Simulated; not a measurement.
# Simulated STM of Pd(100)-p(2x2)-C, hollow site

What would an STM show on Pd(100)-p(2x2)-C, hollow site at several biases?

Calculated with an electronic-structure code; plane-wave DFT, PBE, built-in PAW, in the first sound run; inputs show where later runs differ.

## 1. The structure

The cell holds 17 atoms: 16 Pd and 1 C. Cell: a = 5.501 Å, b = 5.501 Å, c = 23.847 Å, α = 90.0°, β = 90.0°, γ = 90.0°. Vacuum lies along c.

## 2. Relaxing the slab

The structure is relaxed first, because levels and dipoles at a surface follow the positions of the outer atoms.

input.yaml

```yaml
crystal:
  lattice:
    - [5.5012907576, 0.0, 0.0]
    - [0.0, 5.5012907576, 0.0]
    - [0.0, 0.0, 23.847114124]
  atoms:
    - { symbol: Pd, position: [0.25, 0.25, 0.3564372593] }
    - { symbol: Pd, position: [0.25, 0.75, 0.3564372593] }
    - { symbol: Pd, position: [0.75, 0.25, 0.3564372593] }
    - { symbol: Pd, position: [0.75, 0.75, 0.3564372593] }
    - { symbol: Pd, position: [0.0, 0.0, 0.437998491] }
    - { symbol: Pd, position: [0.0, 0.5, 0.437998491] }
    - { symbol: Pd, position: [0.5, 0.0, 0.437998491] }
    - { symbol: Pd, position: [0.5, 0.5, 0.437998491] }
    - { symbol: Pd, position: [0.25, 0.25, 0.5195597226] }
    - { symbol: Pd, position: [0.25, 0.75, 0.5195597226] }
    - { symbol: Pd, position: [0.75, 0.25, 0.5195597226] }
    - { symbol: Pd, position: [0.75, 0.75, 0.5195597226] }
    - { symbol: Pd, position: [0.0, 0.0, 0.6011209543] }
    - { symbol: Pd, position: [0.0, 0.5, 0.6011209543] }
    - { symbol: Pd, position: [0.5, 0.0, 0.6011209543] }
    - { symbol: Pd, position: [0.5, 0.5, 0.6011209543] }
    - { symbol: C, position: [0.25, 0.25, 0.6435627407] }
kpoints:
  mp_grid: { grid: [5, 5, 1] }
hamiltonian:
  xc: pbe
scf:
  occupations: { method: fermi_dirac, width: 0.1 }
  convergence: { dr2_threshold: 1.0e-08 }
efield:
  axis: 3
  dipole_correction: true
  ramp_position: 0.97
  ramp_width: 0.06
relax:
  f_tol: 0.015
  max_steps: 90
  constraints: [{ sites: [0, 1, 2, 3, 4, 5, 6, 7] }]
output:
  write_potential: true
  write_density: true
  volumetric_format: npy
```

Launch:

```console
$ dft run input.yaml --threads 4 --pin off --max-ram 12288MiB --backend cpu --events-out ev --progress --plain --runs-dir out
```

Numbers of over 12 decimals in the logs are rounded to 6 here.

Log:

```text
Engine: dft, aarch64-unknown-linux-gnu
Pseudopotentials: kind: paw
Pseudopotential: Pd, paw, valence charge 18, recommended cutoff 420 eV (normal), Pd.paw
Pseudopotential: C, paw, valence charge 4, recommended cutoff 420 eV (normal), C.paw
Functional definition: PBE
  parameter kappa = 0.804
  parameter beta = 0.066725
  exchange = pbe_x(kappa = kappa, mu = beta*pi^2/3)
  correlation = pbe_c(beta = beta)
Crystal: 17 atoms, lattice volume = 721.714 Å³
Basis set: ecut = 420 eV, 14051 PW (Γ), exchange–correlation on 80×80×320 points (8 copies of the dense FFT grid, shifted against one another)
Bands: 176, of which v1, the nominal top of the filled ones, is band 146 counted from 1 (145 counted from 0)
Symmetry: 8 space group operations
Space group: P4mm (ITA 99), of the structure as read, at distance tolerance 9.0e-5 Å
k-points: 6 of 25
Non-local potential: Pd, projectors of the file, l = 0: 2, l = 1: 2, l = 2: 2, l = 3: 1
Non-local potential: C, projectors of the file, l = 0: 2, l = 1: 2, l = 2: 1
PAW form: soft (Blöchl's): semilocal exchange-correlation on the pseudo side does not see the compensation charge
PAW one-centre angular grid: Pd, 590 points (default); XC on 64 Gauss nodes
PAW one-centre angular grid: C, 110 points (default); XC on 64 Gauss nodes
Initial density: superposition of atomic densities (neutral atoms: chi_scale 0, normalization atom), corrected by the library's trained network
Initial wavefunctions: pseudopotential atomic-orbital guess
Functional: x = pbe(κ = 0.804, μ = 0.219515), c = pbe(β = 0.066725)
SCF iter   1: F=—  HF=-111810.062795 eV  |F-HF|=—  |Δ(HF+E_count)|=         —  Δρ=9.83e-3  dr2=6.01e0  ethr=1.77e-3  p=-0.054 e·Å  D=-1.35e-2 V/Å  ΔV_dip=0.32 eV  dr2_dipole=1.06e0  V_vac-E_F(+/−)=5.19/4.87 eV  ⟨swp⟩=7.8  Hψ=4657  notcnv=0  defer=36
efield: sawtooth ramp at fractional position 0.9700 (set: `efield.ramp_position`, or a place that a band, a saddle search or an elastic batch's reference lends), width 0.0600; the density the first Hamiltonian is built on has a dipole p = -0.054 e·Å; the dipole correction subtracts the counter field D = -1.35e-2 V/Å, which shifts the + side's vacuum level by +0.32 eV against the − side's; the planar-averaged density in the ramp window peaks in size at 1.2e-5 e/Å³
preconditioner: auto → LDOS  [metal: Δε(μ)=0.014 eV  Ē_g=6.776 eV  σ=0.100 eV  W_gap=0.04  n_scr=148 (ndim 8)  ℏωp=17.7 eV  f_vac=0.609  D(μ)=27.87/eV (n_scr^D=240)  β→1.0]
SCF iter   2: F=—  HF=-111809.910394 eV  |F-HF|=—  |Δ(HF+E_count)|=   1.52e-1  Δρ=6.40e-3  dr2=3.82e-1  ethr=1.77e-3  p=-0.098 e·Å  D=-2.45e-2 V/Å  ΔV_dip=0.58 eV  dr2_dipole=7.31e-3  V_vac-E_F(+/−)=5.68/5.10 eV  ⟨swp⟩=2.2  Hψ=1288  notcnv=0  defer=80
SCF iter   3: F=—  HF=-111809.859371 eV  |F-HF|=—  |Δ(HF+E_count)|=   5.10e-2  Δρ=2.06e-3  dr2=1.99e-1  ethr=1.31e-4  p=-0.086 e·Å  D=-2.16e-2 V/Å  ΔV_dip=0.52 eV  dr2_dipole=8.50e-4  V_vac-E_F(+/−)=5.52/5.01 eV  ⟨swp⟩=2.0  Hψ=1552  notcnv=0  defer=80
SCF iter   4: F=—  HF=-111809.856339 eV  |F-HF|=—  |Δ(HF+E_count)|=   3.03e-3  Δρ=1.37e-3  dr2=5.38e-2  ethr=6.82e-5  p=-0.087 e·Å  D=-2.18e-2 V/Å  ΔV_dip=0.52 eV  dr2_dipole=1.11e-4  V_vac-E_F(+/−)=5.56/5.04 eV  ⟨swp⟩=1.2  Hψ=981  notcnv=0  defer=80
SCF iter   5: F=—  HF=-111809.856536 eV  |F-HF|=—  |Δ(HF+E_count)|=   1.97e-4  Δρ=6.30e-4  dr2=7.76e-3  ethr=1.84e-5  p=-0.087 e·Å  D=-2.19e-2 V/Å  ΔV_dip=0.52 eV  dr2_dipole=6.19e-4  V_vac-E_F(+/−)=5.59/5.07 eV  ⟨swp⟩=1.8  Hψ=1160  notcnv=0  defer=80
SCF iter   6: F=—  HF=-111809.856064 eV  |F-HF|=—  |Δ(HF+E_count)|=   4.72e-4  Δρ=2.08e-4  dr2=7.00e-4  ethr=2.66e-6  p=-0.086 e·Å  D=-2.15e-2 V/Å  ΔV_dip=0.51 eV  dr2_dipole=5.55e-5  V_vac-E_F(+/−)=5.58/5.07 eV  ⟨swp⟩=2.0  Hψ=1417  notcnv=0  defer=80
SCF iter   7: F=—  HF=-111809.856109 eV  |F-HF|=—  |Δ(HF+E_count)|=   4.54e-5  Δρ=1.03e-4  dr2=1.40e-4  ethr=2.40e-7  p=-0.086 e·Å  D=-2.16e-2 V/Å  ΔV_dip=0.52 eV  dr2_dipole=2.58e-6  V_vac-E_F(+/−)=5.58/5.07 eV  ⟨swp⟩=1.3  Hψ=1048  notcnv=0  defer=80
SCF iter   8: F=—  HF=-111809.856159 eV  |F-HF|=—  |Δ(HF+E_count)|=   5.02e-5  Δρ=4.88e-5  dr2=4.36e-5  ethr=4.78e-8  p=-0.086 e·Å  D=-2.16e-2 V/Å  ΔV_dip=0.51 eV  dr2_dipole=3.26e-6  V_vac-E_F(+/−)=5.58/5.07 eV  ⟨swp⟩=1.5  Hψ=1070  notcnv=0  defer=80
SCF iter   9: F=—  HF=-111809.856198 eV  |F-HF|=—  |Δ(HF+E_count)|=   3.83e-5  Δρ=1.96e-5  dr2=5.79e-6  ethr=1.49e-8  p=-0.086 e·Å  D=-2.16e-2 V/Å  ΔV_dip=0.52 eV  dr2_dipole=1.39e-8  V_vac-E_F(+/−)=5.58/5.07 eV  ⟨swp⟩=2.0  Hψ=1423  notcnv=0  defer=80
SCF iter  10: F=—  HF=-111809.855703 eV  |F-HF|=—  |Δ(HF+E_count)|=   4.95e-4  Δρ=6.01e-6  dr2=7.57e-7  ethr=1.98e-9  p=-0.086 e·Å  D=-2.16e-2 V/Å  ΔV_dip=0.52 eV  dr2_dipole=4.81e-8  V_vac-E_F(+/−)=5.58/5.07 eV  ⟨swp⟩=2.2  Hψ=1558  notcnv=0  defer=80
SCF iter  11: F=—  HF=-111809.855703 eV  |F-HF|=—  |Δ(HF+E_count)|=   6.12e-7  Δρ=2.41e-6  dr2=7.68e-8  ethr=2.59e-10  p=-0.086 e·Å  D=-2.16e-2 V/Å  ΔV_dip=0.52 eV  dr2_dipole=4.03e-9  V_vac-E_F(+/−)=5.58/5.07 eV  ⟨swp⟩=2.5  Hψ=1513  notcnv=0  defer=80
SCF iter  12: F=—  HF=-111809.855703 eV  |F-HF|=—  |Δ(HF+E_count)|=   1.92e-7  Δρ=9.04e-7  dr2=1.30e-8  ethr=2.63e-11  p=-0.086 e·Å  D=-2.16e-2 V/Å  ΔV_dip=0.52 eV  dr2_dipole=6.20e-10  V_vac-E_F(+/−)=5.58/5.07 eV  ⟨swp⟩=2.2  Hψ=1484  notcnv=0  defer=80
SCF iter  13: F=-111809.855703 eV  HF=-111809.855703 eV  |F-HF|=7.67e-9  |Δ(HF+E_count)|=   2.44e-8  Δρ=4.88e-7  dr2=3.58e-9  ethr=3.42e-12  p=-0.086 e·Å  D=-2.16e-2 V/Å  ΔV_dip=0.52 eV  dr2_dipole=3.32e-11  V_vac-E_F(+/−)=5.58/5.07 eV  ⟨swp⟩=8.5  Hψ=6231  notcnv=0
SCF 1 converged in 13 iterations: F = -111809.855703 eV  dr2 = 3.58e-9
  greatest PAW one-centre occupation: 0.999 electrons in one spin orbital (limit 2), on the Pd atom at site 0 (counted from 0), in its partial waves of l = 0
relax step   1: F+E_penalty+E_count = -111809.85570348 eV  Δ(F+E_penalty+E_count) = +0.000e0 eV  max|allowed force component| = 3.047e0 eV/Å  Δτ_max = 0.0000 Å  (13 SCF iters, accepted)
Initial density: handed on by an earlier stage of this run
Initial wavefunctions: those handed on with the density
iter 1 solved again at ethr=4.91e-4 eV; its pass at ethr=3.10e-3 eV (dr2=1.43e0 eV) is discarded
SCF iter   1: F=—  HF=-111811.013968 eV  |F-HF|=—  |Δ(HF+E_count)|=         —  Δρ=1.31e-2  dr2=1.41e0  ethr=4.91e-4  p=-0.086 e·Å  D=-2.16e-2 V/Å  ΔV_dip=0.52 eV  dr2_dipole=8.68e-2  V_vac-E_F(+/−)=5.60/5.09 eV  ⟨swp⟩=1.2  Hψ=4226  notcnv=0  defer=67
[...]
relax step   7: F+E_penalty+E_count = -111811.31415923 eV  Δ(F+E_penalty+E_count) = -2.477e-2 eV  max|allowed force component| = 2.502e-2 eV/Å  Δτ_max = 0.0463 Å  (10 SCF iters, accepted)
SCF iter   1: F=—  HF=-111811.315289 eV  |F-HF|=—  |Δ(HF+E_count)|=         —  Δρ=5.37e-4  dr2=2.37e-3  ethr=6.49e-6  p=-0.015 e·Å  D=-3.79e-3 V/Å  ΔV_dip=0.09 eV  dr2_dipole=1.87e-5  V_vac-E_F(+/−)=5.19/5.10 eV  ⟨swp⟩=2.5  Hψ=1891  notcnv=0  defer=81
efield: sawtooth ramp at fractional position 0.9700 (set: `efield.ramp_position`, or a place that a band, a saddle search or an elastic batch's reference lends), width 0.0600; the density the first Hamiltonian is built on has a dipole p = -0.015 e·Å; the dipole correction subtracts the counter field D = -3.79e-3 V/Å, which shifts the + side's vacuum level by +0.09 eV against the − side's; the planar-averaged density in the ramp window peaks in size at 2.3e-6 e/Å³
preconditioner: auto → LDOS  [metal: Δε(μ)=0.018 eV  Ē_g=7.033 eV  σ=0.100 eV  W_gap=0.04  n_scr=148 (ndim 8)  ℏωp=17.7 eV  f_vac=0.607  D(μ)=23.66/eV (n_scr^D=166)  β→1.0]
SCF iter   2: F=—  HF=-111811.315569 eV  |F-HF|=—  |Δ(HF+E_count)|=   2.81e-4  Δρ=4.63e-4  dr2=4.26e-3  ethr=8.11e-7  p=-0.019 e·Å  D=-4.85e-3 V/Å  ΔV_dip=0.12 eV  dr2_dipole=4.19e-4  V_vac-E_F(+/−)=5.22/5.10 eV  ⟨swp⟩=3.0  Hψ=2378  notcnv=0  defer=81
SCF iter   3: F=—  HF=-111811.314737 eV  |F-HF|=—  |Δ(HF+E_count)|=   8.32e-4  Δρ=6.62e-5  dr2=1.00e-4  ethr=8.11e-7  p=-0.016 e·Å  D=-4.03e-3 V/Å  ΔV_dip=0.10 eV  dr2_dipole=3.73e-5  V_vac-E_F(+/−)=5.20/5.10 eV  ⟨swp⟩=2.7  Hψ=1584  notcnv=0  defer=81
SCF iter   4: F=—  HF=-111811.314843 eV  |F-HF|=—  |Δ(HF+E_count)|=   1.06e-4  Δρ=4.17e-5  dr2=1.92e-5  ethr=3.42e-8  p=-0.016 e·Å  D=-3.91e-3 V/Å  ΔV_dip=0.09 eV  dr2_dipole=1.10e-7  V_vac-E_F(+/−)=5.20/5.10 eV  ⟨swp⟩=2.0  Hψ=1488  notcnv=0  defer=81
SCF iter   5: F=—  HF=-111811.314324 eV  |F-HF|=—  |Δ(HF+E_count)|=   5.19e-4  Δρ=1.00e-5  dr2=2.45e-6  ethr=6.57e-9  p=-0.016 e·Å  D=-3.89e-3 V/Å  ΔV_dip=0.09 eV  dr2_dipole=5.48e-7  V_vac-E_F(+/−)=5.20/5.10 eV  ⟨swp⟩=2.2  Hψ=1486  notcnv=0  defer=81
SCF iter   6: F=—  HF=-111811.314325 eV  |F-HF|=—  |Δ(HF+E_count)|=   5.50e-7  Δρ=5.10e-6  dr2=5.23e-7  ethr=8.37e-10  p=-0.015 e·Å  D=-3.88e-3 V/Å  ΔV_dip=0.09 eV  dr2_dipole=3.38e-8  V_vac-E_F(+/−)=5.20/5.10 eV  ⟨swp⟩=2.0  Hψ=1297  notcnv=0  defer=81
SCF iter   7: F=—  HF=-111811.314325 eV  |F-HF|=—  |Δ(HF+E_count)|=   3.44e-7  Δρ=1.98e-6  dr2=6.32e-8  ethr=1.79e-10  p=-0.015 e·Å  D=-3.89e-3 V/Å  ΔV_dip=0.09 eV  dr2_dipole=4.51e-11  V_vac-E_F(+/−)=5.20/5.10 eV  ⟨swp⟩=1.7  Hψ=1266  notcnv=0  defer=81
SCF iter   8: F=—  HF=-111811.314325 eV  |F-HF|=—  |Δ(HF+E_count)|=   6.19e-8  Δρ=9.31e-7  dr2=1.16e-8  ethr=2.16e-11  p=-0.016 e·Å  D=-3.89e-3 V/Å  ΔV_dip=0.09 eV  dr2_dipole=8.59e-14  V_vac-E_F(+/−)=5.20/5.10 eV  ⟨swp⟩=2.0  Hψ=1225  notcnv=0  defer=81
SCF iter   9: F=-111811.314325 eV  HF=-111811.314325 eV  |F-HF|=1.05e-8  |Δ(HF+E_count)|=   4.58e-8  Δρ=3.75e-7  dr2=1.52e-9  ethr=3.42e-12  p=-0.016 e·Å  D=-3.89e-3 V/Å  ΔV_dip=0.09 eV  dr2_dipole=8.26e-12  V_vac-E_F(+/−)=5.20/5.10 eV  ⟨swp⟩=8.2  Hψ=6129  notcnv=0
SCF 8 converged in 9 iterations: F = -111811.314325 eV  dr2 = 1.52e-9
relax step   8: F+E_penalty+E_count = -111811.31432523 eV  Δ(F+E_penalty+E_count) = -1.660e-4 eV  max|allowed force component| = 8.997e-3 eV/Å  Δτ_max = 0.0073 Å  (9 SCF iters, accepted)
NSCF: frozen V_eff on 6 k-points
the band table was solved once a step of the walk had ended and its energy, with any forces and stress, was formed, with the checks that follow a solve (5116 applications of the Hamiltonian). They found nothing against the state; the energy, forces and stress were not computed again (output.eigenvalues in the input reference)
SCF converged after 9 iterations
Free energy (F): -111811.314325 eV
Harris-Foulkes:  -111811.314325 eV  (|F-HF|=1.05e-8)
Internal energy: -111810.544399 eV  (E = F + TS)
E sigma→0 (E₀):  -111810.929362 eV
Entropy (-TS):   -0.769927 eV (-45.290 meV/atom)
Fermi energy:    3.185490 eV
Dipole field:    D = -0.003889 V/Å  (p = -0.015511 e·Å, saw-weighted, corrected)
Work function:   Φ+ = 5.1968 eV   Φ− = 5.1040 eV
Levels:          The Fermi level and band energies are counted from a zero that moves with the ramp; work functions are not
--- Per-component energies (eV) ---
  E_band       = -6941.555069
  E_kinetic    = 8301.340247
  E_local      = -479218.077567  (includes V_loc(G=0)·N_el)
  E_nonlocal   = 3508.433487
  E_hartree    = 234591.923984
  E_xc         = -2737.412378
  E_vxc        = -3432.155578  (∫ρ·V_xc dr)
  E_paw        = -60107.376181  (= ΣΔE_a)
  E_vpaw       = -5284.505954  (= ΣTr[D̂ρ^β])
  E_aug_tail   = 0.003424  (compensation charges beyond the density's cutoff)
  E_efield     = 0.000030  (sawtooth field / dipole correction)
  E_vefield    = -0.442103  (∫n·V_field dr)
  E_ewald      = 183850.620555
  E_smearing   = -0.769927  (= −TS)
  E_closure    = 0.000000  (closes the sum)
  Σ components = -111811.314325   (vs F -111811.314325, Δ=0.00e0)
--- Forces (eV/Å), atoms counted from 1 ---
  atom   1  Pd     0.00000000     0.00000000    -0.25857585
  atom   2  Pd    -0.00000000     0.00000000    -0.13996289
  atom   3  Pd     0.00000000     0.00000000    -0.13996289
  atom   4  Pd    -0.00000000     0.00000000    -0.25971340
  atom   5  Pd    -0.03470031    -0.03470031     0.19760318
  atom   6  Pd    -0.03470031     0.03470031     0.19760318
  atom   7  Pd     0.03470031    -0.03470031     0.19760318
  atom   8  Pd     0.03470031     0.03470031     0.19760318
  atom   9  Pd     0.00000000     0.00000000    -0.00739326
  atom  10  Pd    -0.00000000     0.00000000    -0.00899714
  atom  11  Pd     0.00000000     0.00000000    -0.00899714
  atom  12  Pd    -0.00000000     0.00000000    -0.00297158
  atom  13  Pd    -0.00670552    -0.00670552     0.00883749
  atom  14  Pd    -0.00670552     0.00670552     0.00883749
  atom  15  Pd     0.00670552    -0.00670552     0.00883749
  atom  16  Pd     0.00670552     0.00670552     0.00883749
  atom  17  C      0.00000000     0.00000000     0.00080428
  max |Σ_I F_I| component: 7.18e-6 eV/Å
--- Band table (eV; the first three rows and the last of 6) ---
  k-point 0: bands = [... 142 lower, 3.1895, 3.1895, 3.3456, 3.4912, 3.5418, 3.5559, 3.8311, 4.3919, ... 26 higher]
  k-point 1: bands = [... 142 lower, 3.0435, 3.0541, 3.2070, 3.2282, 3.2774, 3.5266, 3.6253, 3.7205, ... 26 higher]
  k-point 2: bands = [... 142 lower, 3.0169, 3.0463, 3.0763, 3.1344, 3.1390, 3.2204, 3.2954, 3.9205, ... 26 higher]
  k-point 5: bands = [... 142 lower, 2.5266, 2.8345, 2.9751, 3.0186, 3.0470, 3.0689, 3.1304, 3.5020, ... 26 higher]
--- Relaxed structure (8 steps of the walk, 8 accepted, 0 SCFs on fresh bases) ---
  F+E_penalty+E_count = -111811.31432523 eV   max|allowed force component| = 8.997e-3 eV/Å
  atoms:
    - { symbol: Pd, position: [0.250000, 0.250000, 0.356437] }
    - { symbol: Pd, position: [0.250000, 0.750000, 0.356437] }
    - { symbol: Pd, position: [0.750000, 0.250000, 0.356437] }
    - { symbol: Pd, position: [0.750000, 0.750000, 0.356437] }
    - { symbol: Pd, position: [0.0, 0.0, 0.437998] }
    - { symbol: Pd, position: [0.0, 0.500000, 0.437998] }
    - { symbol: Pd, position: [0.500000, 0.0, 0.437998] }
    - { symbol: Pd, position: [0.500000, 0.500000, 0.437998] }
    - { symbol: Pd, position: [0.250000, 0.250000, 0.523268] }
    - { symbol: Pd, position: [0.250000, 0.750000, 0.521799] }
    - { symbol: Pd, position: [0.750000, 0.250000, 0.521799] }
    - { symbol: Pd, position: [0.750000, 0.750000, 0.524569] }
    - { symbol: Pd, position: [-0.00404078, -0.00404078, 0.610462] }
    - { symbol: Pd, position: [-0.00404078, 0.504041, 0.610462] }
    - { symbol: Pd, position: [0.504041, -0.00404078, 0.610462] }
    - { symbol: Pd, position: [0.504041, 0.504041, 0.610462] }
    - { symbol: C, position: [0.250000, 0.250000, 0.608465] }
```

It took 2.8 min on 4 threads of Arm Neoverse V2, shared host; peak memory 2.7 GiB.

The steps of the relaxation:

```tsv
step	energy less that of the first step (eV)	largest force component (eV/Å)
1	0.0000	3.0468
2	-0.8800	1.8550
3	-1.1705	0.6584
4	-1.2859	0.4727
5	-1.4012	0.4912
6	-1.4337	0.7849
7	-1.4585	0.0250
8	-1.4586	0.0090
```

Forces are held to the 8 operations that the run works with; a distortion that breaks them can't arise in this run.

The atoms that moved most (Å):

```tsv
atom	dx	dy	dz	length
C17	0.000	0.000	-0.837	0.837
Pd13	-0.022	-0.022	0.223	0.225
Pd15	0.022	-0.022	0.223	0.225
Pd14	-0.022	0.022	0.223	0.225
Pd16	0.022	0.022	0.223	0.225
Pd12	0.000	0.000	0.119	0.119
Pd9	0.000	0.000	0.088	0.088
Pd10	0.000	0.000	0.053	0.053
```

Numbers from this step:

| Property | Result |
| --- | --- |
| energy at zero smearing | -111810.9294 eV |
| work function, upper face | 5.197 eV |
| work function, lower face | 5.104 eV |
| dipole along the normal | -0.01551 e·Å |
| step between the vacuum levels | 0.09275 eV |

The relaxation took 8 steps and lowered the energy by 1.5 eV; the largest force on the free atoms ends at 0.0090 eV/Å.

The work function of the upper face is 5.20 eV.

(Continued in part 2 of 4.)

[Logs are printed without paths, hosts, clocks, repeated set-up lines and the standing remarks that a program may print on its own settings, such as how far it seeks lower states.]

[Hosts, paths, dates, database ids (printed as entryN), source tags and the programs' standing remarks are cut or masked in the printed files.]
